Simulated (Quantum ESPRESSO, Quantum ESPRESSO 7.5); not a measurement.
# SrZrO3, cubic perovskite type, strained in the (001) plane: a series in biaxial strain in the plane

Aim: how the results for SrZrO3, cubic perovskite type, strained in the (001) plane change with biaxial strain in the plane.

Method: plane-wave DFT, PBE, GBRV ultrasoft pseudopotentials, in Quantum ESPRESSO 7.5.

The structure was built from a prototype and need not be the compound's stable phase.

## 1. The structure

The structure is cubic, space group Pm-3m (No. 221). Conventional cell: a = 4.180 Å, b = 4.180 Å, c = 4.180 Å, α = 90.00°, β = 90.00°, γ = 90.00°. Nearest to Sr lie 12 O at 2.96 Å. O has 2 Zr at 2.09 Å and 4 Sr at 2.96 Å nearest. Nearest to Zr lie 6 O at 2.09 Å. Farther neighbours and most contacts between anions are not listed.

Set-up: The cubic cell is relaxed first; each member is held at its strain in the plane while the axis along [001] relaxes. pwcond (ikind = 0) gives the complex bands along [001] at three points across. Fixed occupations.

Members -2, -1, 0, 1 and 2 took the same steps and show in the table alone.

## 2. Variable-cell relaxation of the reference

The bulk crystal is relaxed in cell and atoms; the members are built on its lattice constants.

Contents of ref.vc.in:

```
&control
  prefix = 'ref.vc'
  outdir = './out'
  pseudo_dir = './pseudo'
  nstep = 40
  forc_conv_thr = 0.001
  calculation = 'vc-relax'
/
&system
  ibrav = 0
  nat = 5
  ntyp = 3
  ecutwfc = 50
  ecutrho = 250
  occupations = 'fixed'
/
&electrons
  conv_thr = 1e-10
  mixing_beta = 0.6
  electron_maxstep = 120
/
&ions
/
&cell
  press_conv_thr = 0.2
/
ATOMIC_SPECIES
  Sr  87.6200  sr_pbe_v1.uspp.F.UPF
  O   15.9990  o_pbe_v1.2.uspp.F.UPF
  Zr  91.2240  zr_pbe_v1.uspp.F.UPF
CELL_PARAMETERS angstrom
  4.18000000000000 0.00000000000000 0.00000000000000
  0.00000000000000 4.18000000000000 0.00000000000000
  0.00000000000000 0.00000000000000 4.18000000000000
ATOMIC_POSITIONS crystal
  Sr  0.000000000000 0.000000000000 0.000000000000
  O   0.500000000000 0.500000000000 0.000000000000
  Zr  0.500000000000 0.500000000000 0.500000000000
  O   0.500000000000 0.000000000000 0.500000000000
  O   0.000000000000 0.500000000000 0.500000000000
K_POINTS automatic
  6 6 6 0 0 0
```

Started as:

```bash
$ OMP_NUM_THREADS=1 mpirun -n 4 pw.x -nk 4 -in ref.vc.in > ref.vc.out
```

The program printed:

```text
Program PWSCF v.7.5 starts
[citation notice left out]

     Parallel version (MPI & OpenMP), running on       4 processor cores
     Number of MPI processes:                 4
     Threads/MPI process:                     1

     MPI processes distributed on     1 nodes
[...]
Current dimensions of program PWSCF are:
     Max number of different atomic species (ntypx) = 10
     Max number of k-points (npk) =  40000
     Max angular momentum in pseudopotentials (lmaxx) =  4
     Message from routine setup:
     using ibrav=0 with symmetry is DISCOURAGED, use correct ibrav instead

     K-points division:     npool     =       4
     Subspace diagonalization in iterative solution of the eigenvalue problem:
     a serial algorithm will be used

     G-vector sticks info
     --------------------
     sticks:   dense  smooth     PW     G-vecs:    dense   smooth      PW
     Sum        1237     989    293                32987    23583    3887

     Using Slab Decomposition

     bravais-lattice index     =            0
     lattice parameter (alat)  =       7.8991  a.u.
     unit-cell volume          =     492.8621 (a.u.)^3
     number of atoms/cell      =            5
     number of atomic types    =            3
     number of electrons       =        40.00
     number of Kohn-Sham states=           20
     kinetic-energy cutoff     =      50.0000  Ry
     charge density cutoff     =     250.0000  Ry
     scf convergence threshold =      1.0E-10
     mixing beta               =       0.6000
     number of iterations used =            8  plain     mixing
     energy convergence thresh.=      1.0E-04
     force convergence thresh. =      1.0E-03
     press convergence thresh. =      2.0E-01
     Exchange-correlation= SLA  PW   PBE  PBE
                           (   1   4   3   4   0   0   0)
     nstep                     =           40

     celldm(1)=   7.899055  celldm(2)=   0.000000  celldm(3)=   0.000000
     celldm(4)=   0.000000  celldm(5)=   0.000000  celldm(6)=   0.000000

     crystal axes: (cart. coord. in units of alat)
               a(1) = (   1.000000   0.000000   0.000000 )
               a(2) = (   0.000000   1.000000   0.000000 )
               a(3) = (   0.000000   0.000000   1.000000 )

     reciprocal axes: (cart. coord. in units 2 pi/alat)
               b(1) = (  1.000000  0.000000  0.000000 )
               b(2) = (  0.000000  1.000000  0.000000 )
               b(3) = (  0.000000  0.000000  1.000000 )

     PseudoPot. # 1 for Sr read from file:
     ./pseudo/sr_pbe_v1.uspp.F.UPF
     Pseudo is Ultrasoft + core correction, Zval = 10.0
     Generated by new atomic code, or converted to UPF format
     Using radial grid of  883 points,  6 beta functions with:
                l(1) =   0
                l(2) =   0
                l(3) =   1
                l(4) =   1
                l(5) =   2
                l(6) =   2
     Q(r) pseudized with  6 coefficients,  rinner =    1.400   1.400   1.400
                                                       1.400   1.400

     PseudoPot. # 2 for O  read from file:
     ./pseudo/o_pbe_v1.2.uspp.F.UPF
     Pseudo is Ultrasoft + core correction, Zval =  6.0
     Generated by new atomic code, or converted to UPF format
     Using radial grid of  737 points,  5 beta functions with:
                l(1) =   0
                l(2) =   0
                l(3) =   1
                l(4) =   1
                l(5) =   2
     Q(r) pseudized with  8 coefficients,  rinner =    0.900   0.900   0.900
                                                       0.900   0.900

     PseudoPot. # 3 for Zr read from file:
     ./pseudo/zr_pbe_v1.uspp.F.UPF
     Pseudo is Ultrasoft + core correction, Zval = 12.0
     Generated by new atomic code, or converted to UPF format
     Using radial grid of  887 points,  6 beta functions with:
                l(1) =   0
                l(2) =   0
                l(3) =   1
                l(4) =   1
                l(5) =   2
                l(6) =   2
     Q(r) pseudized with  6 coefficients,  rinner =    1.200   1.200   1.200
                                                       1.200   1.200

     atomic species   valence    mass     pseudopotential
     Sr               10.00    87.62000     Sr( 1.00)
     O                 6.00    15.99900     O ( 1.00)
     Zr               12.00    91.22400     Zr( 1.00)

     48 Sym. Ops., with inversion, found

   Cartesian axes

     site n.     atom                  positions (alat units)
         1        Sr     tau(   1) = (   0.0000000   0.0000000   0.0000000  )
         2        O      tau(   2) = (   0.5000000   0.5000000   0.0000000  )
         3        Zr     tau(   3) = (   0.5000000   0.5000000   0.5000000  )
         4        O      tau(   4) = (   0.5000000   0.0000000   0.5000000  )
         5        O      tau(   5) = (   0.0000000   0.5000000   0.5000000  )

     number of k points=    20
                       cart. coord. in units 2pi/alat
        k(    1) = (   0.0000000   0.0000000   0.0000000), wk =   0.0092593
        k(    2) = (   0.0000000   0.0000000   0.1666667), wk =   0.0555556
        k(    3) = (   0.0000000   0.0000000   0.3333333), wk =   0.0555556
        k(    4) = (   0.0000000   0.0000000  -0.5000000), wk =   0.0277778
        k(    5) = (   0.0000000   0.1666667   0.1666667), wk =   0.1111111
        k(    6) = (   0.0000000   0.1666667   0.3333333), wk =   0.2222222
        k(    7) = (   0.0000000   0.1666667  -0.5000000), wk =   0.1111111
        k(    8) = (   0.0000000   0.3333333   0.3333333), wk =   0.1111111
        k(    9) = (   0.0000000   0.3333333  -0.5000000), wk =   0.1111111
        k(   10) = (   0.0000000  -0.5000000  -0.5000000), wk =   0.0277778
[...]
k(   20) = (  -0.5000000  -0.5000000  -0.5000000), wk =   0.0092593

     Dense  grid:    32987 G-vectors     FFT dimensions: (  40,  40,  40)

     Smooth grid:    23583 G-vectors     FFT dimensions: (  36,  36,  36)

     Estimated max dynamical RAM per process >      61.91 MB

     Estimated total dynamical RAM >     223.47 MB

     Check: negative core charge=   -0.000004

     Initial potential from superposition of free atoms

     starting charge      39.9642, renormalised to      40.0000

     negative rho (up, down):  1.225E-01 0.000E+00
     Starting wfcs are   38 randomized atomic wfcs

     total cpu time spent up to now is        1.4 secs

     per-process dynamical memory:    56.4 Mb

     Self-consistent Calculation

     iteration #  1     ecut=    50.00 Ry     beta= 0.60
     Davidson diagonalization with overlap
[...]
b(3) = (  0.000000  0.000000  1.002047 )

     PseudoPot. # 1 for Sr read from file:
     ./pseudo/sr_pbe_v1.uspp.F.UPF
     Pseudo is Ultrasoft + core correction, Zval = 10.0
     Generated by new atomic code, or converted to UPF format
     Using radial grid of  883 points,  6 beta functions with:
                l(1) =   0
                l(2) =   0
                l(3) =   1
                l(4) =   1
                l(5) =   2
                l(6) =   2
     Q(r) pseudized with  6 coefficients,  rinner =    1.400   1.400   1.400
                                                       1.400   1.400

     PseudoPot. # 2 for O  read from file:
     ./pseudo/o_pbe_v1.2.uspp.F.UPF
     Pseudo is Ultrasoft + core correction, Zval =  6.0
     Generated by new atomic code, or converted to UPF format
     Using radial grid of  737 points,  5 beta functions with:
                l(1) =   0
                l(2) =   0
                l(3) =   1
                l(4) =   1
                l(5) =   2
     Q(r) pseudized with  8 coefficients,  rinner =    0.900   0.900   0.900
                                                       0.900   0.900

     PseudoPot. # 3 for Zr read from file:
     ./pseudo/zr_pbe_v1.uspp.F.UPF
     Pseudo is Ultrasoft + core correction, Zval = 12.0
     Generated by new atomic code, or converted to UPF format
     Using radial grid of  887 points,  6 beta functions with:
                l(1) =   0
                l(2) =   0
                l(3) =   1
                l(4) =   1
                l(5) =   2
                l(6) =   2
     Q(r) pseudized with  6 coefficients,  rinner =    1.200   1.200   1.200
                                                       1.200   1.200

     atomic species   valence    mass     pseudopotential
     Sr               10.00    87.62000     Sr( 1.00)
     O                 6.00    15.99900     O ( 1.00)
     Zr               12.00    91.22400     Zr( 1.00)

     48 Sym. Ops., with inversion, found

   Cartesian axes

     site n.     atom                  positions (alat units)
         1        Sr     tau(   1) = (   0.0000000   0.0000000   0.0000000  )
         2        O      tau(   2) = (   0.4989784   0.4989784   0.0000000  )
         3        Zr     tau(   3) = (   0.4989784   0.4989784   0.4989784  )
         4        O      tau(   4) = (   0.4989784   0.0000000   0.4989784  )
         5        O      tau(   5) = (   0.0000000   0.4989784   0.4989784  )

     number of k points=    20
                       cart. coord. in units 2pi/alat
        k(    1) = (   0.0000000   0.0000000   0.0000000), wk =   0.0092593
        k(    2) = (   0.0000000   0.0000000   0.1670079), wk =   0.0555556
        k(    3) = (   0.0000000   0.0000000   0.3340158), wk =   0.0555556
        k(    4) = (   0.0000000   0.0000000  -0.5010237), wk =   0.0277778
        k(    5) = (   0.0000000   0.1670079   0.1670079), wk =   0.1111111
        k(    6) = (   0.0000000   0.1670079   0.3340158), wk =   0.2222222
        k(    7) = (   0.0000000   0.1670079  -0.5010237), wk =   0.1111111
        k(    8) = (   0.0000000   0.3340158   0.3340158), wk =   0.1111111
        k(    9) = (   0.0000000   0.3340158  -0.5010237), wk =   0.1111111
        k(   10) = (   0.0000000  -0.5010237  -0.5010237), wk =   0.0277778
[...]
k(   20) = (  -0.5010237  -0.5010237  -0.5010237), wk =   0.0092593

     Dense  grid:    32675 G-vectors     FFT dimensions: (  40,  40,  40)

     Smooth grid:    23439 G-vectors     FFT dimensions: (  36,  36,  36)

     Estimated max dynamical RAM per process >      62.22 MB

     Estimated total dynamical RAM >     224.95 MB

     Check: negative core charge=   -0.000004

     Initial potential from superposition of free atoms

     starting charge      39.9642, renormalised to      40.0000

     negative rho (up, down):  1.225E-01 0.000E+00
     Starting wfcs are   38 randomized atomic wfcs

     total cpu time spent up to now is       22.8 secs

     per-process dynamical memory:    63.8 Mb

     Self-consistent Calculation

     iteration #  1     ecut=    50.00 Ry     beta= 0.60
     Davidson diagonalization with overlap
     ethr =  1.00E-06,  avg # of iterations =  6.0

     negative rho (up, down):  1.251E-01 0.000E+00

     total cpu time spent up to now is       23.8 secs

     total energy              =    -266.19591501 Ry
     estimated scf accuracy    <       1.75199287 Ry

[...]
iteration # 18     ecut=    50.00 Ry     beta= 0.60
[...]
negative rho (up, down):  1.298E-01 0.000E+00

[...]
End of self-consistent calculation

          k = 0.0000 0.0000 0.0000 (  2945 PWs)   bands (ev):

   -38.0516 -24.5743 -16.2297 -16.2297 -16.2297  -7.5831  -7.1811  -7.1811
    -6.5188  -6.5188  -6.5188   7.1267   7.1267   7.1267   7.9471   7.9471
     7.9471   8.6102   8.6102   8.6102

          k = 0.0000 0.0000 0.1670 (  2934 PWs)   bands (ev):

   -38.0509 -24.5725 -16.2965 -16.2278 -16.2278  -7.6495  -7.1757  -7.0146
    -6.5152  -6.5152  -6.3569   6.7884   7.0742   7.0742   7.7032   7.7032
     7.7781   7.8543   8.5477   8.5477

          k = 0.0000 0.0000 0.3340 (  2910 PWs)   bands (ev):

   -38.0493 -24.5690 -16.4242 -16.2240 -16.2240  -7.8416  -7.1647  -6.5082
    -6.5082  -6.5022  -6.1206   5.7806   6.9717   6.9717   7.0296   7.2824
     7.2824   7.4777   8.4835   8.4835

          k = 0.0000 0.0000-0.5010 (  2906 PWs)   bands (ev):

   -38.0485 -24.5673 -16.4854 -16.2221 -16.2221  -7.9287  -7.1592  -6.5047
    -6.5047  -6.2107  -6.0258   5.1855   6.8004   6.9265   6.9265   7.0955
     7.0955   7.3421   8.4626   8.4626

          k = 0.0000 0.1670 0.1670 (  2911 PWs)   bands (ev):

   -38.0501 -24.5707 -16.2956 -16.2944 -16.2260  -7.6159  -7.0851  -7.0503
    -6.5111  -6.3952  -6.3036   6.5210   6.8887   7.0142   7.2092   7.5060
     7.8006   7.8906   8.1330   8.4553

          k = 0.0000 0.1670 0.3340 (  2916 PWs)   bands (ev):

   -38.0485 -24.5671 -16.4234 -16.2920 -16.2223  -7.7142  -7.0688  -6.7692
    -6.5029  -6.2227  -6.1198   5.7596   6.1673   6.8951   6.9185   7.1392
     7.3317   7.8604   8.1030   8.3622

[...]
highest occupied level (ev):     8.9219

!    total energy              =    -266.95586136 Ry
     estimated scf accuracy    <          8.7E-14 Ry

     The total energy is the sum of the following terms:
     one-electron contribution =     -62.97919355 Ry
     hartree contribution      =      53.17462283 Ry
     xc contribution           =     -58.21876227 Ry
     ewald contribution        =    -198.93252837 Ry

     convergence has been achieved in  18 iterations

     negative rho (up, down):  1.298E-01 0.000E+00

     Forces acting on atoms (cartesian axes, Ry/au):

     atom    1 type  1   force =     0.00000000    0.00000000    0.00000000
     atom    2 type  2   force =     0.00000000    0.00000000    0.00000000
     atom    3 type  3   force =     0.00000000    0.00000000    0.00000000
     atom    4 type  2   force =     0.00000000    0.00000000    0.00000000
     atom    5 type  2   force =     0.00000000    0.00000000    0.00000000

     Total force =     0.000000     Total SCF correction =     0.000000

     Computing stress (Cartesian axis) and pressure

     negative rho (up, down):  1.298E-01 0.000E+00
          total   stress  (Ry/bohr**3)                   (kbar)     P=        0.02
   0.00000013   0.00000000   0.00000000            0.02        0.00        0.00
   0.00000000   0.00000013   0.00000000            0.00        0.02        0.00
   0.00000000   0.00000000   0.00000013            0.00        0.00        0.02

[...]
=------------------------------------------------------------------------------=
   JOB DONE.
=------------------------------------------------------------------------------=
```

Elapsed: 35 s, on 4 MPI ranks of Arm Neoverse V1, shared host; peak memory 0.39 GiB.

The steps of the relaxation:

| step | energy less that of the first step (eV) | largest force (eV/Å) | volume (Å³) |
| --- | --- | --- | --- |
| 1 | 0.0000 | 0.0000 | 73.03 |
| 2 | -0.0012 | 0.0000 | 72.69 |
| 3 | -0.0013 | 0.0000 | 72.59 |
| 4 | -0.0008 | 0.0000 | 72.59 |

| conventional cell, symmetrised | before | after | change |
| --- | --- | --- | --- |
| a (Å) | 4.180 | 4.171 | -0.2 % |
| b (Å) | 4.180 | 4.171 | -0.2 % |
| c (Å) | 4.180 | 4.171 | -0.2 % |
| volume (Å³/atom) | 14.61 | 14.52 | -0.6 % |

The relaxed structure:

```
CELL_PARAMETERS angstrom
4.17146 0.00000 0.00000
0.00000 4.17146 0.00000
0.00000 0.00000 4.17146
ATOMIC_POSITIONS crystal
Sr 0.00000 0.00000 0.00000
O 0.50000 0.50000 0.00000
Zr 0.50000 0.50000 0.50000
O 0.50000 0.00000 0.50000
O 0.00000 0.50000 0.50000
```

 The last row is no step: it is a fresh SCF in the final cell with a new plane-wave basis, +1 meV from the row before.

Read from the output:

```
free energy                    : -3632.1195 eV
valence top, on the run's zero : 8.922 eV
```

(Continued in part 2 of 7.)

[Logs are printed without paths, hosts, clocks, repeated set-up lines and the standing remarks that a program may print on its own settings, such as how far it seeks lower states.]

[Hosts, paths, dates, database ids (printed as entryN), source tags and the programs' standing remarks are cut or masked in the printed files.]

[Maps of the electrostatic potential energy from the unnamed code leave out the sawtooth potential of an applied field or a dipole correction, so their vacuum need not be flat; planar profiles and work functions include it.]
